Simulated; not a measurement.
## Thickness series of a ZrB2/Be2C/TiC junction

Aim: the conductance of ZrB2/Be2C/TiC junctions as the barrier thickens. The lower electrode is ZrB2 AlB2(0001), the upper one TiC rock salt(111); the barrier is Be2C fluorite(111) (whole trilayers). In the first transport cell, after relaxation, the nearest pair of electrode and barrier is B–C at 1.84 Å, along the normal, at the lower face and C–Be at 1.81 Å, along the normal, at the upper one. All share a net of side 3.18 Å, which strains the lower electrode by +0.0 %, the upper one by +3.9 % and the barrier by +3.9 %, against typed lattice constants near PBE's. The first steps treat the bulk electrodes alone.

Calculated with an electronic-structure code; PBE DFT, plane waves, PAW files, in the first sound run; inputs show where later runs differ.

## (1) The starting structure

Symmetry: P6/mmm, No. 191, hexagonal system. Conventional cell: a = 3.180 Å, b = 3.180 Å, c = 3.550 Å, α = 90.00°, β = 90.00°, γ = 120.00°. Nearest to Zr lie 12 B at 2.55 Å. Nearest to B lie 3 B at 1.84 Å and 6 Zr at 2.55 Å. Farther neighbours are not listed.

## (2) Layer spacing of the electrode, 3 atoms, electrode ZrB2 AlB2(0001)

The electrode is held to the junction's net and relaxed along the normal; its spacing is used for the ideal lead layers.

input.yaml

```yaml
crystal:
  lattice:
    - [3.18, 0.0, 0.0]
    - [-1.59, 2.753960784, 0.0]
    - [0.0, 0.0, 3.55]
  atoms:
    - { symbol: Zr, position: [0.0, 0.0, 0.0] }
    - { symbol: B, position: [0.3333333333, 0.6666666667, 0.5] }
    - { symbol: B, position: [0.6666666667, 0.3333333333, 0.5] }
kpoints:
  mp_grid: { grid: [12, 12, 9] }
scf:
  occupations: { method: fermi_dirac, width: 0.1 }
  max_iter: 150
hamiltonian:
  xc: pbe
relax:
  f_tol: 0.01
  max_steps: 40
  cell: { fix: [a, b, angles] }
```

On the command line:

```bash
$ dft run input.yaml --threads 4 --pin off --max-ram 10240MiB --backend cpu --events-out ev --progress --plain --runs-dir out
```

Numbers of over 12 decimals in the logs are rounded to 6 here.

Output:

```text
Engine: dft, aarch64-unknown-linux-gnu
Pseudopotentials: kind: paw
Pseudopotential: Zr, paw, valence charge 12, recommended cutoff 420 eV (normal), Zr.paw
Pseudopotential: B, paw, valence charge 3, recommended cutoff 420 eV (normal), B.paw
Functional definition: PBE
  parameter kappa = 0.804
  parameter beta = 0.066725
  exchange = pbe_x(kappa = kappa, mu = beta*pi^2/3)
  correlation = pbe_c(beta = beta)
Crystal: 3 atoms, lattice volume = 31.089 Å³
Basis set: ecut = 420 eV, 575 PW (Γ), exchange–correlation on 48×48×48 points (8 copies of the dense FFT grid, shifted against one another)
Bands: 13, of which v1, the nominal top of the filled ones, is band 9 counted from 1 (8 counted from 0)
Symmetry: 24 space group operations
Space group: P6/mmm (ITA 191), of the structure as read, at distance tolerance 3.1e-5 Å
k-points: 95 of 1296
Non-local potential: Zr, projectors of the file, l = 0: 3, l = 1: 2, l = 2: 2, l = 3: 2
Non-local potential: B, projectors of the file, l = 0: 2, l = 1: 2, l = 2: 1
PAW form: soft (Blöchl's): semilocal exchange-correlation on the pseudo side does not see the compensation charge
PAW one-centre angular grid: Zr, 590 points (default); XC on 64 Gauss nodes
PAW one-centre angular grid: B, 110 points (default); XC on 64 Gauss nodes
Initial density: superposition of atomic densities (neutral atoms: chi_scale 0, normalization atom), corrected by the library's trained network
Initial wavefunctions: pseudopotential atomic-orbital guess
Functional: x = pbe(κ = 0.804, μ = 0.219515), c = pbe(β = 0.066725)
SCF iter   1: F=—  HF=-4498.726745 eV  |F-HF|=—  |Δ(HF+E_count)|=         —  Δρ=1.50e-3  dr2=5.46e-4  ethr=1.77e-3  ⟨swp⟩=4.8  Hψ=5998  notcnv=0
preconditioner: auto → none  [metal: Δε(μ)=0.144 eV  Ē_g=8.770 eV  σ=0.100 eV  W_gap=0.34  n_scr=8 (ndim 8)  ℏωp=21.1 eV  f_vac=0.000  D(μ)=0.23/eV (n_scr^D=0)  sad-step TF]
SCF iter   2: F=—  HF=-4498.726725 eV  |F-HF|=—  |Δ(HF+E_count)|=   1.99e-5  Δρ=8.94e-4  dr2=2.85e-4  ethr=3.03e-6  ⟨swp⟩=2.1  Hψ=2708  notcnv=0
SCF iter   3: F=—  HF=-4498.726720 eV  |F-HF|=—  |Δ(HF+E_count)|=   5.58e-6  Δρ=3.63e-4  dr2=3.68e-5  ethr=1.58e-6  ⟨swp⟩=2.0  Hψ=1718  notcnv=0
SCF iter   4: F=—  HF=-4498.726723 eV  |F-HF|=—  |Δ(HF+E_count)|=   3.34e-6  Δρ=1.15e-4  dr2=2.47e-6  ethr=2.04e-7  ⟨swp⟩=2.9  Hψ=2104  notcnv=0
SCF iter   5: F=—  HF=-4498.726723 eV  |F-HF|=—  |Δ(HF+E_count)|=   4.58e-7  Δρ=6.86e-5  dr2=1.04e-6  ethr=1.37e-8  ⟨swp⟩=2.0  Hψ=2109  notcnv=0
SCF iter   6: F=—  HF=-4498.726722 eV  |F-HF|=—  |Δ(HF+E_count)|=   3.74e-7  Δρ=2.47e-5  dr2=1.31e-7  ethr=5.77e-9  ⟨swp⟩=2.7  Hψ=2090  notcnv=0
SCF iter   7: F=-4498.726722 eV  HF=-4498.726722 eV  |F-HF|=7.87e-9  |Δ(HF+E_count)|=   4.80e-8  Δρ=7.18e-6  dr2=1.03e-8  ethr=5.56e-10  ⟨swp⟩=4.0  Hψ=3566  notcnv=0
SCF 1 converged in 7 iterations: F = -4498.726722 eV  dr2 = 1.03e-8
  greatest PAW one-centre occupation: 0.996 electrons in one spin orbital (limit 2), on the Zr atom at site 0 (counted from 0), in its partial waves of l = 0
relax step   1: F+E_penalty+E_count = -4498.72672221 eV  Δ(F+E_penalty+E_count) = +0.000e0 eV  max|allowed force component| = 2.961e-16 eV/Å  Δτ_max = 0.0000 Å  P = -1.836 GPa  Ω = 31.089 Å³  fix = [a, b, alpha, beta, gamma]  reactions: a -2.007, b -2.007 GPa  (7 SCF iters, dr2 threshold 1.00e-7 eV, accepted)
Crystal: 3 atoms, lattice volume = 30.880 Å³
Initial density: handed on by an earlier stage of this run
Initial wavefunctions: those handed on with the density
iter 1 solved again at ethr=1.15e-6 eV; its pass at ethr=3.10e-3 eV (dr2=2.08e-4 eV) is discarded
SCF iter   1: F=—  HF=-4498.727080 eV  |F-HF|=—  |Δ(HF+E_count)|=         —  Δρ=6.66e-4  dr2=2.12e-4  ethr=1.15e-6  ⟨swp⟩=2.0  Hψ=8232  notcnv=0
preconditioner: auto → none  [metal: Δε(μ)=0.161 eV  Ē_g=8.834 eV  σ=0.100 eV  W_gap=0.37  n_scr=8 (ndim 8)  ℏωp=21.1 eV  f_vac=0.000  D(μ)=0.23/eV (n_scr^D=0)]
SCF iter   2: F=—  HF=-4498.727038 eV  |F-HF|=—  |Δ(HF+E_count)|=   4.19e-5  Δρ=3.05e-4  dr2=3.91e-5  ethr=1.15e-6  ⟨swp⟩=2.0  Hψ=1721  notcnv=0
SCF iter   3: F=—  HF=-4498.727028 eV  |F-HF|=—  |Δ(HF+E_count)|=   1.04e-5  Δρ=1.34e-4  dr2=3.08e-6  ethr=2.17e-7  ⟨swp⟩=2.1  Hψ=1729  notcnv=0
SCF iter   4: F=-4498.727027 eV  HF=-4498.727027 eV  |F-HF|=1.17e-9  |Δ(HF+E_count)|=   3.31e-7  Δρ=3.89e-5  dr2=1.84e-7  ethr=1.67e-9  ⟨swp⟩=2.8  Hψ=4581  notcnv=0
SCF 2 converged in 4 iterations: F = -4498.727027 eV  dr2 = 1.84e-7
relax step   2: F+E_penalty+E_count = -4498.72702720 eV  Δ(F+E_penalty+E_count) = -3.050e-4 eV  max|allowed force component| = 1.665e-16 eV/Å  Δτ_max = 0.0000 Å  P = -0.335 GPa  Ω = 30.880 Å³  energy of the carried Pulay correction = +2.638e-4 eV  fix = [a, b, alpha, beta, gamma]  reactions: a -1.225, b -1.225 GPa  (4 SCF iters, dr2 threshold 3.00e-7 eV, accepted)
Crystal: 3 atoms, lattice volume = 30.983 Å³
iter 1 solved again at ethr=2.67e-7 eV; its pass at ethr=3.10e-3 eV (dr2=4.81e-5 eV) is discarded
SCF iter   1: F=—  HF=-4498.727358 eV  |F-HF|=—  |Δ(HF+E_count)|=         —  Δρ=3.03e-4  dr2=4.91e-5  ethr=2.67e-7  ⟨swp⟩=2.1  Hψ=8020  notcnv=0
preconditioner: auto → none  [metal: Δε(μ)=0.154 eV  Ē_g=8.802 eV  σ=0.100 eV  W_gap=0.36  n_scr=8 (ndim 8)  ℏωp=21.1 eV  f_vac=0.000  D(μ)=0.23/eV (n_scr^D=0)]
SCF iter   2: F=—  HF=-4498.727357 eV  |F-HF|=—  |Δ(HF+E_count)|=   9.65e-7  Δρ=9.48e-5  dr2=2.74e-6  ethr=2.67e-7  ⟨swp⟩=2.5  Hψ=1790  notcnv=0
iter 3 did not close the SCF: its close was put off for the readings that it lacked (scf_convergence_deferred on its scf_iter line)
SCF iter   3: F=-4498.727356 eV  HF=-4498.727356 eV  |F-HF|=5.27e-9  |Δ(HF+E_count)|=   7.07e-7  Δρ=2.31e-5  dr2=7.07e-8  ethr=1.52e-8  ⟨swp⟩=2.3  Hψ=1659  notcnv=0
iter 4 did not close the SCF: its close was put off for the readings that it lacked (scf_convergence_deferred on its scf_iter line)
SCF iter   4: F=-4498.727356 eV  HF=-4498.727356 eV  |F-HF|=1.82e-12  |Δ(HF+E_count)|=  6.64e-10  Δρ=1.69e-6  dr2=4.46e-10  ethr=3.93e-10  ⟨swp⟩=2.2  Hψ=1742  notcnv=0
iter 5 did not close the SCF: its close was put off for the readings that it lacked (scf_convergence_deferred on its scf_iter line)
SCF iter   5: F=-4498.727356 eV  HF=-4498.727356 eV  |F-HF|=2.73e-12  |Δ(HF+E_count)|=  1.04e-10  Δρ=2.17e-7  dr2=4.18e-12  ethr=2.48e-12  ⟨swp⟩=2.5  Hψ=2043  notcnv=0
SCF iter   6: F=-4498.727356 eV  HF=-4498.727356 eV  |F-HF|=0.00e0  |Δ(HF+E_count)|=  4.55e-12  Δρ=1.66e-8  dr2=5.56e-14  ethr=1.00e-12  ⟨swp⟩=1.0  Hψ=2850  notcnv=0
SCF 3 converged in 6 iterations: F = -4498.727356 eV  dr2 = 5.56e-14
relax step   3: F+E_penalty+E_count = -4498.72735644 eV  Δ(F+E_penalty+E_count) = -3.292e-4 eV  max|allowed force component| = 3.269e-16 eV/Å  Δτ_max = 0.0000 Å  P = -1.081 GPa  Ω = 30.983 Å³  energy of the carried Pulay correction = +1.338e-4 eV  fix = [a, b, alpha, beta, gamma]  reactions: a -1.615, b -1.615 GPa  (6 SCF iters, dr2 threshold 3.00e-7 eV, accepted)
Initial wavefunctions: pseudopotential atomic-orbital guess (no wavefunctions were taken with the density)
iter 1 solved again at ethr=5.88e-8 eV; its pass at ethr=3.10e-3 eV (dr2=1.06e-5 eV) is discarded
SCF iter   1: F=—  HF=-4498.727211 eV  |F-HF|=—  |Δ(HF+E_count)|=         —  Δρ=1.09e-5  dr2=4.24e-9  ethr=5.88e-8  ⟨swp⟩=3.1  Hψ=9530  notcnv=0
preconditioner: auto → none  [metal: Δε(μ)=0.153 eV  Ē_g=8.804 eV  σ=0.100 eV  W_gap=0.36  n_scr=8 (ndim 8)  ℏωp=21.1 eV  f_vac=0.000  D(μ)=0.23/eV (n_scr^D=0)]
SCF iter   2: F=—  HF=-4498.727224 eV  |F-HF|=—  |Δ(HF+E_count)|=   1.30e-5  Δρ=5.59e-6  dr2=1.03e-9  ethr=2.35e-11  ⟨swp⟩=2.2  Hψ=2134  notcnv=0
SCF iter   3: F=—  HF=-4498.727224 eV  |F-HF|=—  |Δ(HF+E_count)|=   6.71e-9  Δρ=1.03e-6  dr2=7.23e-11  ethr=5.74e-12  ⟨swp⟩=2.0  Hψ=1721  notcnv=0
iter 4 did not close the SCF: its close was put off for the readings that it lacked (scf_convergence_deferred on its scf_iter line)
SCF iter   4: F=-4498.727224 eV  HF=-4498.727224 eV  |F-HF|=3.64e-12  |Δ(HF+E_count)|=  1.96e-10  Δρ=1.21e-7  dr2=3.66e-12  ethr=1.00e-12  ⟨swp⟩=2.2  Hψ=2071  notcnv=0
iter 5 did not close the SCF: its close was put off for the readings that it lacked (scf_convergence_deferred on its scf_iter line)
SCF iter   5: F=-4498.727224 eV  HF=-4498.727224 eV  |F-HF|=1.82e-12  |Δ(HF+E_count)|=  9.09e-13  Δρ=1.19e-8  dr2=3.95e-14  ethr=1.00e-12  ⟨swp⟩=1.0  Hψ=1235  notcnv=0
iter 6 did not close the SCF: its close was put off for the readings that it lacked (scf_convergence_deferred on its scf_iter line)
SCF iter   6: F=-4498.727224 eV  HF=-4498.727224 eV  |F-HF|=9.09e-13  |Δ(HF+E_count)|=  9.09e-13  Δρ=2.68e-9  dr2=1.91e-15  ethr=1.00e-12  ⟨swp⟩=1.0  Hψ=1235  notcnv=0
iter 7 did not close the SCF: its close was put off for the readings that it lacked (scf_convergence_deferred on its scf_iter line)
SCF iter   7: F=-4498.727224 eV  HF=-4498.727224 eV  |F-HF|=9.09e-13  |Δ(HF+E_count)|=    0.00e0  Δρ=4.99e-10  dr2=2.42e-17  ethr=1.00e-12  ⟨swp⟩=1.0  Hψ=1235  notcnv=0
SCF iter   8: F=-4498.727224 eV  HF=-4498.727224 eV  |F-HF|=9.09e-13  |Δ(HF+E_count)|=  9.09e-13  Δρ=1.51e-10  dr2=4.25e-18  ethr=1.00e-12  ⟨swp⟩=1.8  Hψ=3140  notcnv=0
SCF 4 converged in 8 iterations: F = -4498.727224 eV  dr2 = 4.25e-18
relax step   4: F+E_penalty+E_count = -4498.72722377 eV  Δ(F+E_penalty+E_count) = +1.327e-4 eV  max|allowed force component| = 2.035e-16 eV/Å  Δτ_max = 0.0000 Å  P = -1.086 GPa  Ω = 30.983 Å³  fix = [a, b, alpha, beta, gamma]  reactions: a -1.618, b -1.618 GPa  stress off target by 2.17e-2 GPa on what of the cell is left free  SCF on the basis re-selected at this cell (its energy is not comparable with the rows above)  (8 SCF iters)
basis re-selected at this cell: Δ(F+E_penalty+E_count) = +1.327e-4 eV, ΔP = -0.005 GPa vs the last step (what re-selecting the basis moved, of the pressure what is left beyond the Pulay correction that the steps carried, after the strain that the cell walked since its last selection, with what the two solves' SCF thresholds leave and, on support functions, any second-order correction that the steps lacked; it is no m [...]
SCF converged after 8 iterations
Free energy (F): -4498.727224 eV
Harris-Foulkes:  -4498.727224 eV  (|F-HF|=9.09e-13)
Internal energy: -4498.719223 eV  (E = F + TS)
E sigma→0 (E₀):  -4498.723224 eV
Entropy (-TS):   -0.008000 eV (-2.667 meV/atom)
Fermi energy:    15.699853 eV
--- Per-component energies (eV) ---
  E_band       = -27.520157
  E_kinetic    = 434.470826
  E_local      = -560.336903  (includes V_loc(G=0)·N_el)
  E_nonlocal   = 100.503622
  E_hartree    = 177.065698
  E_xc         = -228.726403
  E_vxc        = -271.048317  (∫ρ·V_xc dr)
  E_paw        = -3110.853362  (= ΣΔE_a)
  E_vpaw       = -85.240799  (= ΣTr[D̂ρ^β])
  E_aug_tail   = 0.000017  (compensation charges beyond the density's cutoff)
  E_ewald      = -1310.842718
  E_smearing   = -0.008000  (= −TS)
  E_closure    = -0.000000  (closes the sum)
  Σ components = -4498.727224   (vs F -4498.727224, Δ=0.00e0)
--- Forces (eV/Å), atoms counted from 1 ---
  atom   1  Zr     0.00000000    -0.00000000     0.00000000
  atom   2  B      0.00000000    -0.00000000    -0.00000000
  atom   3  B      0.00000000     0.00000000     0.00000000
  max |Σ_I F_I| component: 7.89e-31 eV/Å
--- Stress (GPa, compression-positive) ---
       -1.617560       0.000000       0.000000
        0.000000      -1.617560      -0.000000
        0.000000      -0.000000      -0.021744
  P = ⅓ Tr σ = -1.0856 GPa (-10.856 kbar)
--- Relaxed structure (3 steps of the walk, 3 accepted, 1 SCFs on fresh bases) ---
  F+E_penalty+E_count = -4498.72722377 eV   max|allowed force component| = 2.035e-16 eV/Å   (the final SCF, on the basis selected at the relaxed cell)
  cell:  # Å, volume = 30.9832 Å³
    - [3.180000, 0, 0]
    - [-1.590000, 2.753961, 0]
    - [0, 0, 3.537871]
  atoms:
    - { symbol: Zr, position: [0, 0, 0] }
    - { symbol: B, position: [0.333333, 0.666667, 0.5] }
    - { symbol: B, position: [0.666667, 0.333333, 0.5] }
```

Wall time 2 s (4 threads of Arm Neoverse V2, shared host); peak memory 0.35 GiB; 6.7 s of CPU time.

Step by step:

| step | energy less that of the first step (eV) | largest force component (eV/Å) | pressure (GPa) | volume (Å³) |
| --- | --- | --- | --- | --- |
| 1 | 0.0000 | 0.0000 | -1.84 | 31.09 |
| 2 | -0.0003 | 0.0000 | -0.33 | 30.88 |
| 3 | -0.0006 | 0.0000 | -1.08 | 30.98 |
| 4* | -0.0005 | 0.0000 | -1.09 | 30.98 |

Relaxation steps marked * repeat the geometry before them on a plane-wave basis chosen anew for their cell, so energy and pressure can jump there.

The run keeps the 24 symmetry operations that it works with, so distortions that break them were not tested.

| conventional cell, symmetrised | before | after | change |
| --- | --- | --- | --- |
| a (Å) | 3.180 | 3.180 | -0.0 % |
| b (Å) | 3.180 | 3.180 | -0.0 % |
| c (Å) | 3.550 | 3.538 | -0.3 % |
| volume (Å³/atom) | 10.36 | 10.33 | -0.3 % |

The relaxed structure:

```
Zr B
1.0
     3.18000    0.00000    0.00000
    -1.59000    2.75396    0.00000
     0.00000    0.00000    3.53787
Zr B
1 2
Direct
  0.00000 0.00000 0.00000
  0.33333 0.66667 0.50000
  0.66667 0.33333 0.50000
```

This step gave:

| Quantity | Value |
| --- | --- |
| free energy | -4498.7272 eV |
| Fermi energy | 15.70 eV |
| pressure | -1.086 GPa |

The cell shrank by 0.3 % in volume.

(Part 1 of 6 ends here.)

[Logs are printed without paths, hosts, clocks, repeated set-up lines and the standing remarks that a program may print on its own settings, such as how far it seeks lower states.]

[Hosts, paths, dates, database ids (printed as entryN), source tags and the programs' standing remarks are cut or masked in the printed files.]
